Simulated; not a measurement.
# One crystal, many levels of theory: PtS2 (1T monolayer), part 2 of 2

Aim: the gap of PtS2 (1T monolayer) at several levels of theory on one structure, with the time that each takes.

Density functionals, hybrids and G0W0, plane waves, PAW. Known limits of the many-body steps: finite bands, screening cutoff and k mesh; no spin-orbit coupling in G0W0; no spin polarisation; screening cutoff under 40 eV in some runs; crude mesh.

So far. Step 5 (HSE06 on the 6×6×1 mesh): Over mesh and listed points the gap is 2.671 eV, from k = (0.167, 0.167, 0.000) to k = (0.250, 0.000, 0.000). The least direct gap found is 2.830 eV, at k = (0.250, 0.000, 0.000). On the 6×6×1 mesh alone the same run gives 2.955 eV, so that mesh misses an edge of HSE06: 2.955 − 2.671 = +0.284 eV. HSE06 against PBEsol: 2.671 − 1.781 = +0.890 eV, with the same mesh, files and cutoff, and both edges at the same k points.

In doubt: masses and optical values from hybrid runs of this build are listed as unsure (step 8), which bears on the screening that GW takes from such a start.

## (7) G0W0@PBEsol, 6×6×1 mesh, 590 empty bands, screening to 90 eV, PAW set soft_1 files

G0W0 replaces the xc potential by a self-energy built once from the orbitals of the start. Levels are corrected in the window of bands that the input names, at points of the mesh.

This step: G0W0 on PBEsol, plane waves, PAW; PAW set soft_1.

The input, input.yaml:

```yaml
crystal:
  lattice:
    - [3.5379929514, 0.0, 0.0]
    - [-1.7689964757, 3.0639917743, 0.0]
    - [0.0, 0.0, 28.1]
  atoms:
    - { symbol: Pt, position: [0.0, 0.0, 0.5] }
    - { symbol: S, position: [0.3333333333, 0.6666666667, 0.5432342629] }
    - { symbol: S, position: [0.6666666667, 0.3333333333, 0.4567657371] }
  periodic: [true, true, false]
kpoints:
  mp_grid: { grid: [6, 6, 1] }
hamiltonian:
  xc: pbesol
  pseudopotentials: { kind: paw, paw: { folder: soft_1 }, xc_functional: pbe }
scf:
  occupations: { method: fixed }
  convergence: { dr2_threshold: 1.0e-10 }
gw:
  n_empty_bands: 590
  ecut_chi: 90.0
  qp_bands: [v2, c2]
  qp_kpoints: band_edges
  screening: { model: contour_deformation }
```

Command:

```bash
> dft run input.yaml --threads 8 --pin off --max-ram 17510MiB --backend cpu --events-out ev --progress --plain --runs-dir out
```

Numbers of over 12 decimals in the logs are rounded to 6 here.

Log:

```text
[...]
Crystal: 3 atoms, lattice volume = 304.615 Å³
Basis set: ecut = 420 eV, 5919 PW (Γ)
Bands: 19, of which v1, the nominal top of the filled ones, is band 15 counted from 1 (14 counted from 0)
Symmetry: 12 space group operations
[...]
k-points: 7 of 36
[...]
1    17     -3.4028   -16.3097    -3.3475   -20.3352  0.7043    -2.7033    -2.7249  root
[...]
6    14     -7.0980   -25.5682     3.3593   -21.7742  0.7024    -7.5403    -7.5326  root
     6    15     -7.0980   -25.5682     3.3593   -21.7742  0.7024    -7.5403    -7.5326  root
     6    16     -4.1762   -16.0713    -3.2389   -19.9761  0.7198    -3.4948    -3.5104  root
     6    17     -4.1762   -16.0713    -3.2389   -19.9761  0.7198    -3.4948    -3.5104  root
[key lines of the parts left out:]
SCF converged after 11 iterations
Free energy (F): -14156.383142 eV
Fermi energy:    -6.350798 eV
```

Wall time 67 s (8 threads of INTEL XEON PLATINUM 8581C at 2.10GHz (Emerald Rapids), shared host); peak memory 5.6 GiB; 7.8 min of CPU time.

Numbers from this step:

```
bands summed                                    : 605
plane waves in the screening matrix             : 589
G0W0 gap over the corrected points              : 3.152 eV
k of the valence top                            : 0.1667, 0.1667, 0
k of the conduction bottom                      : 0, 0.1667, 0
starting gap on the mesh                        : 2.061 eV
Z at the valence top                            : 0.7132
Z at the conduction bottom                      : 0.7290
least direct G0W0 gap over the corrected points : 3.165 eV
```

Over 6 of 7 irreducible mesh points the G0W0 gap is 3.152 eV, from k = (0.167, 0.167, 0.000) to k = (0.000, 0.167, 0.000). The PBEsol gap of this run on the mesh is 2.061 eV. The two states that bound the G0W0 gap lie that far apart at the start, so the correction of the gap is 3.152 − 2.061 = +1.091 eV.

## (8) G0W0@HSE06, 6×6×1 mesh, 274 empty bands, screening to 54 eV, PAW set soft_1 files

This step: G0W0 on HSE06, plane waves, PAW; PAW set soft_1.

input.yaml, the sections that differ from step 7:

```yaml
hamiltonian:
  xc: hse06
  pseudopotentials: { kind: paw, paw: { folder: soft_1 } }
scf:
  occupations: { method: fixed }
gw:
  n_empty_bands: 274
  ecut_chi: 54.0
  qp_bands: [v2, c2]
  qp_kpoints: band_edges
  screening: { model: contour_deformation }
# crystal, kpoints: as in step 7
```

Log:

```text
[...]
Crystal: 3 atoms, lattice volume = 304.615 Å³
Basis set: ecut = 420 eV, 5919 PW (Γ)
Bands: 19, of which v1, the nominal top of the filled ones, is band 15 counted from 1 (14 counted from 0)
Symmetry: 12 space group operations
[...]
k-points: 7 of 36
[...]
SCF iter   7: F=-14329.924832 eV  HF=-14329.924857 eV  |F-HF|=2.54e-5  |Δ(HF+E_count)|=   9.63e-5  Δρ=8.62e-5  dr2=3.11e-5  ethr=2.01e-6  ⟨swp⟩=4.6  Hψ=390  notcnv=0  defer=7
[...]
1    16     -4.0606   -15.8601    -2.6353   -19.3401  0.7741    -3.2017    -3.2161  root
     1    17     -3.0940   -16.1659    -2.9650   -20.0227  0.7549    -2.1809    -2.2022  root
[...]
6    14     -8.0843   -24.9801     3.2261   -22.0652  0.7474    -7.7753    -7.7731  root
     6    15     -8.0843   -24.9801     3.2261   -22.0652  0.7474    -7.7753    -7.7731  root
     6    16     -3.8796   -15.9231    -2.9264   -19.6881  0.7660    -3.0253    -3.0411  root
     6    17     -3.8796   -15.9231    -2.9264   -19.6881  0.7660    -3.0253    -3.0411  root
[key lines of the parts left out:]
Free energy (F): -14333.139265 eV
Fermi energy:    -7.015256 eV
```

It took 84 s on 8 threads; peak memory 3.7 GiB.

This step gave:

```yaml
bands_summed: 289
plane_waves_in_the_screening_matrix: 273
g0w0_gap_over_the_corrected_points: 3.682 eV
k_of_the_valence_top: 0.1667, 0.1667, 0
k_of_the_conduction_bottom: 0, 0.1667, 0
starting_gap_on_the_mesh: 2.955 eV
z_at_the_valence_top: 0.7595
z_at_the_conduction_bottom: 0.7741
least_direct_g0w0_gap_over_the_corrected_points: 3.735 eV
```

Over 6 of 7 irreducible mesh points the G0W0 gap is 3.682 eV, from k = (0.167, 0.167, 0.000) to k = (0.000, 0.167, 0.000). The HSE06 gap of this run on the mesh is 2.955 eV. The two states that bound the G0W0 gap lie that far apart at the start, so the correction of the gap is 3.682 − 2.955 = +0.727 eV. G0W0@HSE06 against G0W0@PBEsol with 289 bands (a further run, in the table below): 3.682 − 3.112 = +0.570 eV, with the same mesh, files and cutoffs, and both edges at the same k points.

## (9) The ladder

Each gap is the least one over the points named; times are wall times on shared hosts, not benchmarks. A G0W0 time includes the run's own self-consistent start. Runs with listed points see these and the mesh alone, so an edge that moves elsewhere is missed. Rows marked * are further runs, not shown as steps, whose inputs differ from the G0W0 step on the same start in the columns given; solver thresholds can differ too.

```tsv
level	mesh	files, cutoff	bands summed, screening	points	gap (eV)	valence top	conduction bottom	least direct gap (eV)	time
PBEsol	6×6×1	soft_1 PAW, 420 eV	-	mesh and path	1.781	(0.167, 0.167, 0.000)	(0.250, 0.000, 0.000)	1.935	1.3 s
PBEsol+SOC	9×9×1	soft_1 PAW, 420 eV	-	mesh and path	1.746	(0.167, 0.167, 0.000)	(0.000, 0.222, 0.000)	1.824	8.5 s
r2SCAN	9×9×1	soft_1 PAW, 500 eV	-	mesh and listed points	2.054	(0.167, 0.167, 0.000)	(0.250, 0.000, 0.000)	2.189	2.6 s
HSE06	6×6×1	soft_1 PAW, 420 eV	-	mesh and listed points	2.671	(0.167, 0.167, 0.000)	(0.250, 0.000, 0.000)	2.830	25 s
PBE0	6×6×1	soft_1 PAW, 420 eV	-	mesh and listed points	3.345	(0.167, 0.167, 0.000)	(0.250, 0.000, 0.000)	3.496	26 s
G0W0@PBEsol*	6×6×1	soft_1 PAW, 420 eV	112, 27 eV	6 of 7 irreducible mesh points	3.099	(0.167, 0.167, 0.000)	(0.000, 0.167, 0.000)	3.143	5.8 s
G0W0@PBEsol*	6×6×1	soft_1 PAW, 420 eV	289, 54 eV	6 of 7 irreducible mesh points	3.112	(0.167, 0.167, 0.000)	(0.000, 0.167, 0.000)	3.136	16 s
G0W0@PBEsol	6×6×1	soft_1 PAW, 420 eV	605, 90 eV	6 of 7 irreducible mesh points	3.152	(0.167, 0.167, 0.000)	(0.000, 0.167, 0.000)	3.165	67 s
G0W0@PBEsol*	6×6×1	soft_1 PAW, 420 eV	1099, 135 eV	6 of 7 irreducible mesh points	3.186	(0.167, 0.167, 0.000)	(0.000, 0.167, 0.000)	3.192	4.1 min
G0W0@PBEsol*	9×9×1	soft_1 PAW, 420 eV	289, 54 eV	10 of 12 irreducible mesh points	2.839	(0.000, 0.111, 0.000)	(0.000, 0.222, 0.000)	2.953	62 s
G0W0@PBEsol*	3×3×1	soft_1 PAW, 420 eV	289, 54 eV	all 3 irreducible mesh points	3.616	Γ	(0.000, 0.333, 0.000)	3.868	5.2 s
G0W0@HSE06	6×6×1	soft_1 PAW, 420 eV	289, 54 eV	6 of 7 irreducible mesh points	3.682	(0.167, 0.167, 0.000)	(0.000, 0.167, 0.000)	3.735	84 s
```

## (10) What came out

| Quantity | Value |
| --- | --- |
| PBEsol, over mesh and path | 1.781 eV |
| PBEsol+SOC, over mesh and path | 1.746 eV |
| r2SCAN, over mesh and listed points | 2.054 eV |
| HSE06, over mesh and listed points | 2.671 eV |
| PBE0, over mesh and listed points | 3.345 eV |
| G0W0@PBEsol (605 bands, 6×6×1), over 6 of 7 irreducible mesh points | 3.152 eV |
| G0W0@HSE06, over 6 of 7 irreducible mesh points | 3.682 eV |
| known limits | finite bands, screening cutoff and k mesh; no spin-orbit coupling in G0W0; no spin polarisation; screening cutoff under 40 eV in some runs; crude mesh |

**Reading.** The rows run from 1.746 eV (PBEsol+SOC) to 3.682 eV (G0W0@HSE06). They differ in mesh, plane-wave cutoff, bands and screening cutoff of G0W0 and the points over which the gap was sought as well as in level, so only pairs that share these are like for like. HSE06 against PBEsol: 2.671 − 1.781 = +0.890 eV, with the same mesh, files and cutoff, and both edges at the same k points. PBE0 against HSE06: 3.345 − 2.671 = +0.674 eV, with the same mesh, files and cutoff, and both edges at the same k points. G0W0@HSE06 against G0W0@PBEsol with 289 bands: 3.682 − 3.112 = +0.570 eV, with the same mesh, files and cutoffs, and both edges at the same k points. G0W0@PBEsol (605 bands, 6×6×1) moves the gap of its own start on the mesh by 3.152 − 2.061 = +1.091 eV, between the same two levels. Over mesh and path, PBEsol puts the conduction bottom at k = (0.250, 0.000, 0.000), where no G0W0 correction was computed. The G0W0 gap over the whole zone is therefore not known from this run; at its settings it can only be equal to or under the 3.152 eV found, and no correction is carried over from another point. For the start itself the gap is 1.781 eV over mesh and path and 2.061 eV on the mesh of the G0W0 run. G0W0@HSE06 moves the gap of its own start on the mesh by 3.682 − 2.955 = +0.727 eV, between the same two levels. Over mesh and listed points, HSE06 puts the conduction bottom at k = (0.250, 0.000, 0.000), where no G0W0 correction was computed. The G0W0 gap over the whole zone is therefore not known from this run; at its settings it can only be equal to or under the 3.682 eV found, and no correction is carried over from another point. For the start itself the gap is 2.671 eV over mesh and listed points and 2.955 eV on the mesh of the G0W0 run. What spin-orbit coupling does to the G0W0 levels was not computed, so no sum with the G0W0 gap is formed. For G0W0@PBEsol: from 112 bands and 27 eV to 1099 bands and 135 eV the gap moves by 3.186 − 3.099 = +0.087 eV (rung by rung 3.099, 3.112, 3.152, 3.186 eV); bands and screening cutoff rise together, so their parts are not told apart. A line in one over the bands through the two highest rungs gives 3.186 + (3.186 − 3.152) × 605 / (1099 − 605) = 3.228 eV, and through the pair below 3.152 + (3.152 − 3.112) × 289 / (605 − 289) = 3.189 eV. The two differ by 0.039 eV, not under the 0.030 eV asked, so the law does not hold well over these rungs and the limit is not known. The other G0W0 rows are shown at one basis each (289 bands), so their distance from the limit is not known here. With the 9×9×1 mesh in place of the 6×6×1 mesh and all else as in the G0W0@PBEsol row with 289 bands, the gap differs by 2.839 − 3.112 = −0.273 eV, and that of the start by 1.821 − 2.061 = −0.240 eV; an edge lies at another k point, so this need not be the shift of one pair of states. With the 3×3×1 mesh in place of the 6×6×1 mesh and all else as in the G0W0@PBEsol row with 289 bands, the gap differs by 3.616 − 3.112 = +0.504 eV, and that of the start by 2.464 − 2.061 = +0.403 eV; an edge lies at another k point, so this need not be the shift of one pair of states. The G0W0 runs are scalar-relativistic. The runs have no spin polarisation, and the cell holds Pt; whether a magnetic state lies lower is not shown here. Where d states form a band edge, one-shot GW is known to depend on its start; the orbital character of the edges was not analysed here. G0W0 is shown with one set of atomic data (soft_1 PAW), so the error from the files is not known here. A screening cutoff under 40 eV is crude: G0W0@PBEsol with 112 bands at 27 eV. The 3×3×1 mesh is crude for this cell: the images of its supercell lie only 11 Å apart.

[Paths, hosts, dates, memory and timing lines, banners, echoed tables and standing remarks are left out of the program output.]

[Logs are printed without paths, hosts, clocks, repeated set-up lines and the standing remarks that a program may print on its own settings, such as how far it seeks lower states.]

[Runs of the session that timed out or met a known fault of the program may be left out.]

[Cells called generated may have been cut or substituted from an entry of the Crystallography Open Database or the Materials Project.]

[Hosts, paths, dates, database ids (printed as entryN), source tags and the programs' standing remarks are cut or masked in the printed files.]
